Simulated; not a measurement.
# HfS2 on SnS2: bands of a van der Waals stack, part 3 of 3

Aim: the bands of HfS2 on SnS2, sorted by sheet, and how their edges line up.

DFT, PBE, plane-wave PAW, default files, scalar-relativistic (the session's first sound run).

So far, gap on the k-mesh (eV): step 2 (relaxation) 1.26; step 3 (unfolding onto the small cell) 1.26.

### 4. Unfolding onto the lower sheet (continued)

Regions along c: top from 11.5 to 22.6 Å, bottom from 0.3 to 11.5 Å.

States with weight above 0.08 nearest the zero at K of the zone, within the window kept, -5.4 to 3.7 eV (levels that the program groups as degenerate share a row):

```
E (eV)  weight, total  weight, top  weight, bottom
 -3.53           1.00         0.09            0.91
 -3.36           1.00         0.89            0.11
 -3.33           1.00         0.93            0.07
 -1.82           1.00         0.94            0.06
 -1.77           1.00         0.99            0.01
 -1.75           1.00         0.96            0.04
 -0.99           1.00         0.05            0.95
 -0.96           1.00         0.04            0.96
  2.36           1.00         0.04            0.96
  2.77           1.00         0.99            0.01
```

States with weight above 0.08 nearest the zero at Γ of the zone, within the window kept, -5.4 to 3.7 eV (levels that the program groups as degenerate share a row):

```
E (eV)  weight, total  weight, top  weight, bottom
 -2.62           2.00         2.00            0.00
 -1.43           1.00         0.34            0.66
 -0.80           2.00         0.01            1.99
 -0.45           1.00         0.66            0.34
 -0.42           2.00         0.02            1.98
  0.00           2.00         1.98            0.02
  2.09           2.00         2.00            0.00
  2.22           1.00         0.10            0.90
  2.93           1.00         0.92            0.08
  3.56           1.00         0.02            0.98
```

States with weight above 0.08 nearest the zero at M of the zone, within the window kept, -5.4 to 3.7 eV (levels that the program groups as degenerate share a row):

```
E (eV)  weight, total  weight, top  weight, bottom
 -2.56           1.00         0.06            0.94
 -2.37           1.00         0.94            0.06
 -2.36           1.00         0.28            0.72
 -2.20           1.00         0.79            0.21
 -1.37           1.00         0.76            0.24
 -1.07           1.00         0.97            0.03
 -0.68           1.00         0.25            0.75
 -0.58           1.00         0.03            0.97
  1.26           1.00         0.02            0.98
  1.35           1.00         0.98            0.02
```

The largest force component on a free atom is 0.109 eV/Å. The relaxation held a dispersion term that this run leaves out, so the two needn't agree; the term doesn't enter the levels.

### 5. With spin–orbit coupling

This step: DFT, PBE, plane-wave PAW, default files, with spin-orbit coupling.

Spin–orbit coupling splits and shifts levels of heavy atoms, so the bands are solved again with spinors.

Input file input.yaml:

```yaml
crystal:
  lattice:
    - [3.65775553, 0.0, 0.0]
    - [-1.828877765, 3.1677092098, 0.0]
    - [0.0, 0.0, 22.9308705265]
  atoms:
    - { symbol: S, position: [0.6666666667, 0.3333333333, 0.6910497011] }
    - { symbol: Hf, position: [0.0, 0.0, 0.6283899623] }
    - { symbol: S, position: [0.3333333333, 0.6666666667, 0.5658096249] }
    - { symbol: S, position: [0.6666666667, 0.3333333333, 0.4375990759] }
    - { symbol: Sn, position: [0.3333333333, 0.6666666667, 0.3729836189] }
    - { symbol: S, position: [0.0, 0.0, 0.30831357] }
kpoints:
  mp_grid: { grid: [12, 12, 1] }
  band_path:
    path:
      - [0.3333333333333, 0.3333333333333, 0.0]
      - [0.0, 0.0, 0.0]
      - [0.5, 0.0, 0.0]
      - [0.3333333333333, 0.3333333333333, 0.0]
    npoints: 20
scf:
  occupations: { method: fermi_dirac, width: 0.02 }
  n_extra_bands: 18
hamiltonian:
  xc: pbe
  pseudopotentials: { kind: paw_fr }
output:
  forces: true
  write_potential: true
  volumetric_format: []
  fatbands: true
efield:
  axis: 3
  dipole_correction: true
magnetization:
  noncollinear: true
  spin_orbit: true
```

Launch:

```bash
$ dft run input.yaml --threads 8 --pin off --max-ram 14336MiB --backend cpu --events-out ev --progress --plain --runs-dir out
```

The job ended after 83 s (8 threads of Arm Neoverse V2, shared host; peak memory 3.3 GiB; 11 min of CPU time).

This step gave:

| Item | Value |
| --- | --- |
| free energy | -25380.4146 eV |
| Fermi energy | 1.430 eV |
| gap on the k-mesh | 1.199 eV |
| gap on the path | 1.199 eV |
| least direct gap on the path | 1.840 eV |
| valence top on path | 0 eV |
| ionisation potential, upper face | 6.378 eV |
| upper vacuum level less the lowest empty level (Kohn–Sham affinity) | 5.179 eV |
| ionisation potential, lower face | 6.380 eV |

Electronic bands along the path, in eV, zero at the valence-band maximum; v1 is the highest filled band, c1 the lowest empty one:

```
  point     v4     v3     v2     v1    c1    c2    c3    c4
      K  -1.06  -1.05  -1.04  -1.03  2.29  2.30  2.70  2.70
halfway  -0.82  -0.81  -0.44  -0.43  2.37  2.38  2.51  2.51
      Γ  -0.13  -0.13   0.00   0.00  1.99  1.99  2.03  2.03
halfway  -0.46  -0.46  -0.40  -0.40  1.67  1.68  2.21  2.22
      M  -0.75  -0.75  -0.64  -0.64  1.20  1.20  1.29  1.29
halfway  -1.07  -1.06  -0.81  -0.81  1.95  1.96  2.10  2.10
      K  -1.06  -1.05  -1.04  -1.03  2.29  2.30  2.70  2.70
```

Of the projections kept (upper, lower, not projected), the largest for each band there; the rest of the weight can lie on other orbitals:

```
point          v4          v3          v2          v1          c1          c2          c3          c4
    K  lower 0.96  lower 0.96  lower 0.96  lower 0.96  lower 0.93  lower 0.94  upper 0.96  upper 0.96
    Γ  upper 0.97  upper 0.97  upper 0.98  upper 0.98  upper 0.93  upper 0.93  upper 0.97  upper 0.97
    M  lower 0.75  lower 0.75  lower 0.94  lower 0.94  lower 0.91  lower 0.91  upper 0.96  upper 0.96
    K  lower 0.96  lower 0.96  lower 0.96  lower 0.96  lower 0.93  lower 0.94  upper 0.96  upper 0.96
```

The two runs compared:

```
                                                                quantity  this run  base run  difference
                                   ionisation potential, upper face (eV)     6.378    6.4463     -0.0683
upper vacuum level less the lowest empty level (Kohn–Sham affinity) (eV)    5.1787    5.1842    -0.00550
                                                  gap on the k-mesh (eV)    1.1993    1.2621     -0.0629
```

The two runs differ clearly in the gap on the k-mesh: 1.20 eV against 1.26 eV.

### 6. Summary of results

- least gap of the main run, on its meshes and path: 1.26 eV
- ionisation potential, upper and lower face: 6.45 and 6.45 eV
- strongest listed peak within 13 eV of the zero, at 1486.7 eV: 11.9 eV binding, mostly Hf 4f
- strongest listed peak within 13 eV of the zero, at 21.2 eV: 2.4 eV binding, mostly S 3p
- Hf 5d centre of the filled part: -4.08 eV (2.6 states an atom)

In words: HfS2 on SnS2 has a gap of 1.26 eV without spin–orbit coupling and 1.20 eV with it. At 21.2 eV the valence spectrum has its highest listed peaks within 9.85 eV at 1.3 eV (S 3p), 2.4 eV (S 3p) and 3.2 eV (S 3p). At 1486.7 eV the valence spectrum has its highest listed peak within 13 eV at 11.9 eV (Hf 4f). The shell named is the one with most of the intensity, cross sections included, not always the one with most states there. In the main run, from 1486.7 eV towards hard X-rays the S 3s share grows by 23 points, as its cross section falls more slowly with photon energy than those of the shells it gains on. With unfolded onto the lower sheet's zone, the ionisation potential stays within 0.02 eV. With spin-orbit coupling on, the ionisation potential moves from 6.45 to 6.38 eV. Semilocal functionals put filled localised shells such as Hf 4f too near the top of the filled states. Semilocal Kohn–Sham gaps are too small. Each sheet is strained by 0.5 % to share the cell, which shifts its band edges from those of the free sheet.

[Logs are printed without paths, hosts, clocks, repeated set-up lines and the standing remarks that a program may print on its own settings, such as how far it seeks lower states.]

[Hosts, paths, dates, database ids (printed as entryN), source tags and the programs' standing remarks are cut or masked in the printed files.]

[Maps of the electrostatic potential energy from the program leave out the sawtooth potential of an applied field or a dipole correction, so their vacuum need not be flat; work functions include it.]
